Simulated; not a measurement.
# Se chain started as a dimerised line: period, moment and channels by functional

Wanted: the relaxed geometry and the open channels of the Se chain started as a dimerised line, by several methods.

Program: an electronic-structure code. Level of theory: DFT PBE, plane waves, PAW; relaxation of a chain's period, in the first sound run; inputs show where later runs differ. Results are calculated unless marked as measured.

### Step 1. Set-up

The cell holds 2 atoms: 2 Se. Cell: a = 7.500 Å, b = 7.500 Å, c = 4.560 Å, α = 90.0°, β = 90.0°, γ = 90.0°. Vacuum lies along a and b. The structure's axis is c.

### Step 2. The relaxed wire, level PBE, cutoff 420 eV

Band widths follow the bond lengths, so the chain is relaxed first. The atoms and the third cell vector are free; the box across stays fixed as vacuum. Moments are seeded so that a magnetic state can form if it lies lower. A Fermi-Dirac smearing is set since the result may be a metal. The pressure printed is a third of the stress's trace over the whole box, vacuum included; only the stress along the axis is relaxed.

input.yaml

```yaml
crystal:
  lattice:
    - [7.5, 0.0, 0.0]
    - [0.0, 7.5, 0.0]
    - [0.0, 0.0, 4.56]
  atoms:
    - { symbol: Se, position: [0.5, 0.5, 0.0], spin: 0.3 }
    - { symbol: Se, position: [0.5, 0.5, 0.45], spin: 0.3 }
magnetization:
  spin_polarized: true
kpoints:
  mp_grid: { grid: [1, 1, 18] }
scf:
  occupations: { method: fermi_dirac, width: 0.05 }
hamiltonian:
  xc: pbe
relax:
  cell: { fix: [a, b, alpha, beta, gamma] }
  max_steps: 60
```

On the command line:

```
> dft run input.yaml --threads 4 --pin off --max-ram 8192MiB --backend cpu --events-out ev --progress --plain --runs-dir out
```

Numbers of over 12 decimals in the logs are rounded to 6 here.

The log of the run:

```text
Engine: dft, aarch64-unknown-linux-gnu
Pseudopotentials: kind: paw
Pseudopotential: Se, paw, valence charge 16, recommended cutoff 420 eV (normal), Se.paw
Functional definition: PBE
  parameter kappa = 0.804
  parameter beta = 0.066725
  exchange = pbe_x(kappa = kappa, mu = beta*pi^2/3)
  correlation = pbe_c(beta = beta)
Crystal: 2 atoms, lattice volume = 256.500 Å³
Basis set: ecut = 420 eV, 5039 PW (Γ), exchange–correlation on 108×108×64 points (8 copies of the dense FFT grid, shifted against one another)
Bands: 21, of which v1, the nominal top of the filled ones, is band 16 counted from 1 (15 counted from 0)
Symmetry: 16 space group operations
Space group: P4/mmm (ITA 123), of the structure as read, at distance tolerance 6.4e-5 Å
Magnetic group: BNS 123.339 (UNI 999), of the structure as read, at distance tolerance 6.4e-5 Å
k-points: 10 of 18
Non-local potential: Se, projectors of the file, l = 0: 2, l = 1: 2, l = 2: 3, l = 3: 1
PAW form: soft (Blöchl's): semilocal exchange-correlation on the pseudo side does not see the compensation charge
PAW one-centre angular grid: Se, 590 points (default); XC on 64 Gauss nodes
Initial density: superposition of atomic densities (neutral atoms: chi_scale 0, normalization atom)
Starting moments: Σ|m| = 0.6 μB on 2 of 2 sites
Initial wavefunctions: pseudopotential atomic-orbital guess
Functional: x = pbe(κ = 0.804, μ = 0.219515), c = pbe(β = 0.066725)
iter 1 solved again at ethr=3.82e-4 eV; its pass at ethr=3.10e-3 eV (dr2=1.22e-1 eV) is discarded
SCF iter   1: F=—  HF=-10936.591923 eV  |F-HF|=—  |Δ(HF+E_count)|=         —  Δρ=1.13e-2 (↑1.13e-2 ↓1.09e-2)  dr2=1.25e-1  dr2_m=2.59e-1  M=0.025 μB ∫|m|=0.031 μB  β_m=0.30  ethr=3.82e-4  ⟨swp⟩=1.0  Hψ=2672  notcnv=0
preconditioner: auto → Resta (q_TF=auto, 1.929 Å⁻¹)  ε∞=1.6  [insulator: Δε(μ)=0.267 eV  Ē_g=9.188 eV  σ=0.050 eV  W_gap=0.87  n_scr=38 (ndim 8)  ℏωp=7.3 eV  f_vac=0.711  D(μ)=0.61/eV (n_scr^D=0)  ε∞_Penn≈1.6  vacuum switching on, ρ_ref=6.1e-3 e/Å³]
spin=Collinear: Resta preconditioning applied to the charge; magnetization (m = ρ↑ − ρ↓) channel mixes plain (no charge-response kernel on spin).
SCF iter   2: F=—  HF=-10936.590048 eV  |F-HF|=—  |Δ(HF+E_count)|=   1.88e-3  Δρ=7.98e-3 (↑7.98e-3 ↓7.60e-3)  dr2=5.41e-2  dr2_m=1.28e-1  M=0.017 μB ∫|m|=0.022 μB  β_m=0.30  ethr=3.82e-4  ⟨swp⟩=2.0  Hψ=506  notcnv=0
SCF iter   3: F=—  HF=-10936.591762 eV  |F-HF|=—  |Δ(HF+E_count)|=   1.71e-3  Δρ=5.29e-3 (↑5.29e-3 ↓5.10e-3)  dr2=2.09e-3  dr2_m=6.28e-2  M=0.012 μB ∫|m|=0.015 μB  β_m=0.30  ethr=1.69e-4  ⟨swp⟩=2.6  Hψ=652  notcnv=0
SCF iter   4: F=—  HF=-10936.595079 eV  |F-HF|=—  |Δ(HF+E_count)|=   3.32e-3  Δρ=3.65e-3 (↑3.61e-3 ↓3.65e-3)  dr2=3.31e-4  dr2_m=3.09e-2  M=0.008 μB ∫|m|=0.011 μB  β_m=0.30  ethr=6.53e-6  ⟨swp⟩=2.0  Hψ=865  notcnv=0
SCF iter   5: F=—  HF=-10936.597053 eV  |F-HF|=—  |Δ(HF+E_count)|=   1.97e-3  Δρ=2.57e-3 (↑2.53e-3 ↓2.57e-3)  dr2=4.80e-5  dr2_m=1.52e-2  M=0.006 μB ∫|m|=0.008 μB  β_m=0.30  ethr=1.03e-6  ⟨swp⟩=2.3  Hψ=621  notcnv=0
SCF iter   6: F=—  HF=-10936.598010 eV  |F-HF|=—  |Δ(HF+E_count)|=   9.57e-4  Δρ=1.79e-3 (↑1.79e-3 ↓1.79e-3)  dr2=9.93e-7  dr2_m=7.51e-3  M=0.004 μB ∫|m|=0.006 μB  β_m=0.30  ethr=1.50e-7  ⟨swp⟩=2.0  Hψ=640  notcnv=0
SCF iter   7: F=—  HF=-10936.598526 eV  |F-HF|=—  |Δ(HF+E_count)|=   5.16e-4  Δρ=1.26e-3 (↑1.25e-3 ↓1.26e-3)  dr2=4.48e-7  dr2_m=3.70e-3  M=0.003 μB ∫|m|=0.005 μB  β_m=0.30  ethr=3.10e-9  ⟨swp⟩=2.0  Hψ=744  notcnv=0
Mixer restart at iter 7: flushing history
spin-set hold released at iteration 7 (site moments contracting): the magnetisation degrees of freedom join the quasi-Newton model from the next iteration; the mixer history was flushed
SCF iter   8: F=—  HF=-10936.598787 eV  |F-HF|=—  |Δ(HF+E_count)|=   2.61e-4  Δρ=8.82e-4 (↑8.80e-4 ↓8.82e-4)  dr2=2.21e-7  dr2_m=1.82e-3  M=0.002 μB ∫|m|=0.003 μB  β_m=0.65  ethr=1.40e-9  ⟨swp⟩=2.0  Hψ=744  notcnv=0
SCF iter   9: F=—  HF=-10936.599054 eV  |F-HF|=—  |Δ(HF+E_count)|=   2.67e-4  Δρ=1.41e-5 (↑1.41e-5 ↓1.35e-5)  dr2=3.77e-9  dr2_m=4.47e-7  M=0.000 μB ∫|m|=0.000 μB  β_m=0.82  ethr=6.92e-10  ⟨swp⟩=3.0  Hψ=1044  notcnv=0
SCF iter  10: F=—  HF=-10936.599053 eV  |F-HF|=—  |Δ(HF+E_count)|=   5.44e-7  Δρ=3.98e-6 (↑3.98e-6 ↓3.97e-6)  dr2=3.47e-10  dr2_m=3.71e-8  M=0.000 μB ∫|m|=0.000 μB  β_m=0.91  ethr=1.18e-11  ⟨swp⟩=4.0  Hψ=1279  notcnv=0
SCF iter  11: F=—  HF=-10936.599053 eV  |F-HF|=—  |Δ(HF+E_count)|=   4.44e-8  Δρ=4.76e-7 (↑4.76e-7 ↓3.61e-7)  dr2=6.33e-10  dr2_m=3.41e-10  M=0.000 μB ∫|m|=0.000 μB  β_m=0.86  ethr=1.09e-12  ⟨swp⟩=4.0  Hψ=1212  notcnv=0
SCF iter  12: F=—  HF=-10936.599053 eV  |F-HF|=—  |Δ(HF+E_count)|=  1.78e-10  Δρ=1.87e-7 (↑1.46e-7 ↓1.87e-7)  dr2=7.57e-11  dr2_m=5.64e-11  M=0.000 μB ∫|m|=0.000 μB  β_m=0.82  ethr=1.09e-12  ⟨swp⟩=3.0  Hψ=1140  notcnv=0
SCF iter  13: F=-10936.599053 eV  HF=-10936.599053 eV  |F-HF|=1.09e-11  |Δ(HF+E_count)|=  1.64e-11  Δρ=5.04e-8 (↑4.03e-8 ↓5.04e-8)  dr2=6.03e-12  dr2_m=4.12e-12  M=0.000 μB ∫|m|=0.000 μB  ethr=1.00e-12  ⟨swp⟩=2.0  Hψ=820  notcnv=0
WARN: the starting moments were not kept: the SCF closed with an absolute magnetisation of 2.0e-6 μB, where they sum to 0.6 μB in size (2 sites). That is at most 0.1 of that sum. Measured as dr2_m measures the in/out step, that magnetisation stands 4.8e-13 eV from none, at or under the dr2_threshold of 1.0e-7 eV: it is no larger than a step whose dr2_m would equal this threshold. The system may hold no moment; this S [...]
SCF 1 converged in 13 iterations: F = -10936.599053 eV  dr2 = 6.03e-12
  greatest PAW one-centre occupation: 1.000 electrons in one spin orbital (limit 2), on the Se atom at site 1 (counted from 0), in its partial waves of l = 2
relax step   1: F+E_penalty+E_count = -10936.59905322 eV  Δ(F+E_penalty+E_count) = +0.000e0 eV  max|allowed force component| = 3.649e0 eV/Å  Δτ_max = 0.0000 Å  P = +2.839 GPa  Ω = 256.500 Å³  fix = [a, b, alpha, beta, gamma]  reactions: a +0.080, b +0.080 GPa  (13 SCF iters, dr2 threshold 1.00e-7 eV, accepted)
Crystal: 2 atoms, lattice volume = 269.043 Å³
Basis set: ecut = 420 eV, 5247 PW (Γ), exchange–correlation on 108×108×64 points (8 copies of the dense FFT grid, shifted against one another)
Initial density: handed on by an earlier stage of this run
Starting moments: Σ|m| = 0.6 μB on 2 of 2 sites; this step starts from the density that it was given
Initial wavefunctions: those handed on with the density
iter 1 solved again at ethr=1.26e-4 eV; its pass at ethr=3.10e-3 eV (dr2=4.04e-2 eV) is discarded
[...]
Basis set: ecut = 420 eV, 5353 PW (Γ), exchange–correlation on 108×108×72 points (8 copies of the dense FFT grid, shifted against one another)
Initial wavefunctions: pseudopotential atomic-orbital guess (no wavefunctions were taken with the density)
iter 1 solved again at ethr=7.88e-8 eV; its pass at ethr=3.10e-3 eV (dr2=2.52e-5 eV) is discarded
SCF iter   1: F=—  HF=-10937.056829 eV  |F-HF|=—  |Δ(HF+E_count)|=         —  Δρ=2.24e-4 (↑2.24e-4 ↓2.24e-4)  dr2=1.25e-5  dr2_m=5.77e-12  M=-0.000 μB ∫|m|=0.000 μB  β_m=0.30  ethr=7.88e-8  ⟨swp⟩=3.0  Hψ=3020  notcnv=0
preconditioner: auto → Resta (q_TF=auto, 1.907 Å⁻¹)  ε∞=1.6  [insulator: Δε(μ)=0.288 eV  Ē_g=10.333 eV  σ=0.050 eV  W_gap=0.89  n_scr=38 (ndim 8)  ℏωp=7.8 eV  f_vac=0.718  D(μ)=0.90/eV (n_scr^D=0)  ε∞_Penn≈1.6  vacuum switching on, ρ_ref=7.7e-3 e/Å³]
spin=Collinear: Resta preconditioning applied to the charge; magnetization (m = ρ↑ − ρ↓) channel mixes plain (no charge-response kernel on spin).
SCF iter   2: F=—  HF=-10937.064132 eV  |F-HF|=—  |Δ(HF+E_count)|=   7.30e-3  Δρ=1.57e-4 (↑1.57e-4 ↓1.57e-4)  dr2=5.98e-6  dr2_m=3.22e-12  M=-0.000 μB ∫|m|=0.000 μB  β_m=0.60  ethr=3.90e-8  ⟨swp⟩=2.0  Hψ=636  notcnv=0
SCF iter   3: F=—  HF=-10937.073422 eV  |F-HF|=—  |Δ(HF+E_count)|=   9.29e-3  Δρ=2.01e-5 (↑2.01e-5 ↓2.01e-5)  dr2=3.80e-7  dr2_m=1.39e-13  M=-0.000 μB ∫|m|=0.000 μB  β_m=0.56  ethr=1.87e-8  ⟨swp⟩=2.0  Hψ=638  notcnv=0
SCF iter   4: F=—  HF=-10937.073587 eV  |F-HF|=—  |Δ(HF+E_count)|=   1.65e-4  Δρ=2.31e-6 (↑2.30e-6 ↓2.31e-6)  dr2=1.04e-7  dr2_m=1.86e-14  M=-0.000 μB ∫|m|=0.000 μB  β_m=0.62  ethr=1.19e-9  ⟨swp⟩=3.0  Hψ=868  notcnv=0
SCF iter   5: F=—  HF=-10937.073587 eV  |F-HF|=—  |Δ(HF+E_count)|=   3.97e-7  Δρ=9.35e-7 (↑9.33e-7 ↓9.35e-7)  dr2=2.32e-8  dr2_m=5.55e-15  M=-0.000 μB ∫|m|=0.000 μB  β_m=0.70  ethr=3.24e-10  ⟨swp⟩=2.0  Hψ=486  notcnv=0
SCF iter   6: F=—  HF=-10937.073587 eV  |F-HF|=—  |Δ(HF+E_count)|=   1.54e-7  Δρ=2.31e-7 (↑2.31e-7 ↓2.31e-7)  dr2=2.17e-9  dr2_m=8.90e-16  M=-0.000 μB ∫|m|=0.000 μB  β_m=0.85  ethr=7.25e-11  ⟨swp⟩=2.0  Hψ=520  notcnv=0
SCF iter   7: F=—  HF=-10937.073587 eV  |F-HF|=—  |Δ(HF+E_count)|=  8.22e-10  Δρ=8.21e-8 (↑8.19e-8 ↓8.21e-8)  dr2=3.27e-10  dr2_m=4.65e-16  M=-0.000 μB ∫|m|=0.000 μB  β_m=0.83  ethr=6.78e-12  ⟨swp⟩=2.0  Hψ=486  notcnv=0
SCF iter   8: F=—  HF=-10937.073729 eV  |F-HF|=—  |Δ(HF+E_count)|=   1.42e-4  Δρ=5.36e-7 (↑5.36e-7 ↓5.36e-7)  dr2=8.29e-9  dr2_m=2.05e-16  M=-0.000 μB ∫|m|=0.000 μB  β_m=0.83  ethr=1.02e-12  ⟨swp⟩=4.0  Hψ=938  notcnv=0
SCF iter   9: F=—  HF=-10937.073729 eV  |F-HF|=—  |Δ(HF+E_count)|=  3.64e-11  Δρ=5.42e-7 (↑5.42e-7 ↓5.42e-7)  dr2=8.75e-9  dr2_m=2.42e-15  M=-0.000 μB ∫|m|=0.000 μB  β_m=0.91  ethr=1.02e-12  ⟨swp⟩=1.0  Hψ=420  notcnv=0
SCF iter  10: F=—  HF=-10937.073729 eV  |F-HF|=—  |Δ(HF+E_count)|=  2.36e-10  Δρ=5.36e-7 (↑5.36e-7 ↓5.36e-7)  dr2=8.46e-9  dr2_m=4.19e-16  M=-0.000 μB ∫|m|=0.000 μB  β_m=0.96  ethr=1.02e-12  ⟨swp⟩=1.0  Hψ=420  notcnv=0
SCF iter  11: F=—  HF=-10937.073729 eV  |F-HF|=—  |Δ(HF+E_count)|=  1.33e-10  Δρ=5.18e-7 (↑5.18e-7 ↓5.18e-7)  dr2=8.02e-9  dr2_m=2.54e-13  M=-0.000 μB ∫|m|=0.000 μB  β_m=0.98  ethr=1.02e-12  ⟨swp⟩=1.0  Hψ=420  notcnv=0
SCF iter  12: F=—  HF=-10937.073729 eV  |F-HF|=—  |Δ(HF+E_count)|=  1.13e-10  Δρ=4.70e-7 (↑4.70e-7 ↓4.68e-7)  dr2=6.84e-9  dr2_m=9.48e-14  M=-0.000 μB ∫|m|=0.000 μB  β_m=0.99  ethr=1.02e-12  ⟨swp⟩=1.9  Hψ=454  notcnv=0
SCF iter  13: F=—  HF=-10937.073729 eV  |F-HF|=—  |Δ(HF+E_count)|=  5.46e-12  Δρ=4.20e-7 (↑4.20e-7 ↓4.18e-7)  dr2=5.50e-9  dr2_m=2.48e-14  M=-0.000 μB ∫|m|=0.000 μB  β_m=0.99  ethr=1.02e-12  ⟨swp⟩=2.0  Hψ=482  notcnv=0
SCF iter  14: F=—  HF=-10937.073729 eV  |F-HF|=—  |Δ(HF+E_count)|=  4.00e-11  Δρ=3.90e-7 (↑3.90e-7 ↓3.90e-7)  dr2=4.56e-9  dr2_m=4.65e-15  M=-0.000 μB ∫|m|=0.000 μB  β_m=0.91  ethr=1.02e-12  ⟨swp⟩=2.0  Hψ=476  notcnv=0
SCF iter  15: F=—  HF=-10937.073729 eV  |F-HF|=—  |Δ(HF+E_count)|=  3.64e-12  Δρ=1.42e-7 (↑1.41e-7 ↓1.42e-7)  dr2=5.88e-10  dr2_m=3.28e-14  M=0.000 μB ∫|m|=0.000 μB  β_m=0.94  ethr=1.02e-12  ⟨swp⟩=3.0  Hψ=802  notcnv=0
SCF iter  16: F=-10937.073729 eV  HF=-10937.073729 eV  |F-HF|=5.46e-12  |Δ(HF+E_count)|=  1.82e-12  Δρ=3.41e-8 (↑3.33e-8 ↓3.41e-8)  dr2=5.91e-12  dr2_m=1.06e-15  M=0.000 μB ∫|m|=0.000 μB  ethr=1.00e-12  ⟨swp⟩=4.0  Hψ=1793  notcnv=0
the starting moments were not kept: the SCF closed with an absolute magnetisation of 1.8e-8 μB, where they sum to 0.6 μB in size (2 sites). That is at most 0.1 of that sum. Measured as dr2_m measures the in/out step, that magnetisation stands 2.1e-17 eV from none, at or under the dr2_threshold of 2.0e-11 eV: it is no larger than a step whose dr2_m would equal this threshold.
SCF 7 converged in 16 iterations: F = -10937.073729 eV  dr2 = 5.91e-12
relax step   7: F+E_penalty+E_count = -10937.07372878 eV  Δ(F+E_penalty+E_count) = -1.913e-4 eV  max|allowed force component| = 1.282e-3 eV/Å  Δτ_max = 0.0000 Å  P = +0.052 GPa  Ω = 274.280 Å³  fix = [a, b, alpha, beta, gamma]  reactions: a +0.083, b +0.083 GPa  stress off target by 1.09e-2 GPa on what of the cell is left free  SCF on the basis re-selected at this cell (its energy is not comparable with the rows above)  (16 SCF iters)
basis re-selected at this cell: Δ(F+E_penalty+E_count) = -1.913e-4 eV, ΔP = -0.001 GPa vs the last step (what re-selecting the basis moved, of the pressure what is left beyond the Pulay correction that the steps carried, after the strain that the cell walked since its last selection, with what the two solves' SCF thresholds leave and, on support functions, any second-order correction that the steps lacked; it is no measure of the basis error at this ecutwfc). The dense FFT grid was sized anew with the basis: this SCF ran on 54×54×36 points, the steps before it on 54×54×32, so part of this shift can come from that change (see relax.cell in the input reference). [rest of the remark cut]
SCF converged after 16 iterations
Magnetization: 0.0000 μB (16.0000 up, 16.0000 down)
Absolute magnetization: 0.0000 μB (∫|ρ↑−ρ↓|, with the PAW one-centre terms)
Spin contamination: 0.0000 ħ² per cell (⟨S²⟩ above its minimum at these occupations)
Per-site moments (μB) at R_I (Å): [(3.288756135210979e-10, 0.922976), (3.2887551975420696e-10, 0.922976)]
Free energy (F): -10937.073729 eV
Harris-Foulkes:  -10937.073729 eV  (|F-HF|=5.46e-12)
Internal energy: -10937.064428 eV  (E = F + TS)
E sigma→0 (E₀):  -10937.069079 eV
Entropy (-TS):   -0.009300 eV (-4.650 meV/atom)
Fermi energy:    -3.053971 eV
--- Per-component energies (eV) ---
  E_band       = -1124.127632
  E_kinetic    = 232.770707
  E_local      = -9704.263759  (includes V_loc(G=0)·N_el)
  E_nonlocal   = -1189.014201
  E_hartree    = 4646.714446
  E_xc         = -205.399758
  E_vxc        = -192.107883  (∫ρ·V_xc dr)
  E_paw        = -3824.001831  (= ΣΔE_a)
  E_vpaw       = 435.060008  (= ΣTr[D̂ρ^β])
  E_aug_tail   = -0.001177  (compensation charges beyond the density's cutoff)
  E_ewald      = -893.868855
  E_smearing   = -0.009300  (= −TS)
  E_closure    = 0.000000  (closes the sum)
  Σ components = -10937.073729   (vs F -10937.073729, Δ=0.00e0)
--- Forces (eV/Å), atoms counted from 1 ---
  atom   1  Se     0.00000000     0.00000000    -0.00128236
  atom   2  Se     0.00000000     0.00000000     0.00128236
  max |Σ_I F_I| component: 5.05e-29 eV/Å
--- Stress (GPa, compression-positive) ---
        0.082978       0.000000       0.000000
        0.000000       0.082978       0.000000
        0.000000       0.000000      -0.010930
  P = ⅓ Tr σ = 0.0517 GPa (0.517 kbar)
--- Relaxed structure (6 steps of the walk, 6 accepted, 1 SCFs on fresh bases) ---
  F+E_penalty+E_count = -10937.07372878 eV   max|allowed force component| = 1.282e-3 eV/Å   (the final SCF, on the basis selected at the relaxed cell)
  cell:  # Å, volume = 274.2800 Å³
    - [7.5, 0.0, 0.0]
    - [0.0, 7.5, 0.0]
    - [0.0, 0.0, 4.876089]
  atoms:
    - { symbol: Se, position: [0.5, 0.5, -0.00443772] }
    - { symbol: Se, position: [0.5, 0.5, 0.454438] }
```

Elapsed: 14 s, on 4 threads of Arm Neoverse V2, shared host; peak memory 0.57 GiB; 51 s of CPU time.

Step by step:

| step | energy less that of the first step (eV) | largest force component (eV/Å) | pressure (GPa) | volume (Å³) |
| --- | --- | --- | --- | --- |
| 1 | 0.0000 | 3.6487 | 2.84 | 256.50 |
| 2 | -0.4577 | 0.2187 | 0.28 | 269.04 |
| 3 | -0.4672 | 0.2068 | 0.15 | 271.00 |
| 4 | -0.4740 | 0.0846 | 0.05 | 273.65 |
| 5 | -0.4742 | 0.0596 | 0.11 | 273.72 |
| 6 | -0.4745 | 0.0017 | 0.05 | 274.28 |
| 7* | -0.4747 | 0.0013 | 0.05 | 274.28 |

Relaxation steps marked * repeat the geometry before them on a plane-wave basis chosen anew for their cell, so energy and pressure can jump there.

The run keeps the 16 symmetry operations that it works with, so distortions that break them were not tested.

| cell as run | before | after | change |
| --- | --- | --- | --- |
| c (Å) | 4.560 | 4.876 | +6.9 % |

The atoms that moved most (Å, along periodic axes as changes of fractional coordinates times the final cell, across vacuum about the mean position):

| atom | dx | dy | dz | length |
| --- | --- | --- | --- | --- |
| Se1 | 0.000 | 0.000 | -0.022 | 0.022 |
| Se2 | 0.000 | 0.000 | 0.022 | 0.022 |

Final coordinates:

```
Se
1.0
     7.50000    0.00000    0.00000
     0.00000    7.50000    0.00000
     0.00000    0.00000    4.87609
Se
2
Cartesian
  3.7500 3.7500 -0.0216
  3.7500 3.7500 2.2159
```

This step gave:

- energy at zero smearing: -10937.0691 eV
- cell length along the wire: 4.876 Å

The cell's length comes to 4.876 Å with no moment.

(Continued in part 2 of 4.)

[Logs are printed without paths, hosts, clocks, repeated set-up lines and the standing remarks that a program may print on its own settings, such as how far it seeks lower states.]

[Hosts, paths, dates, database ids (printed as entryN), source tags and the programs' standing remarks are cut or masked in the printed files.]
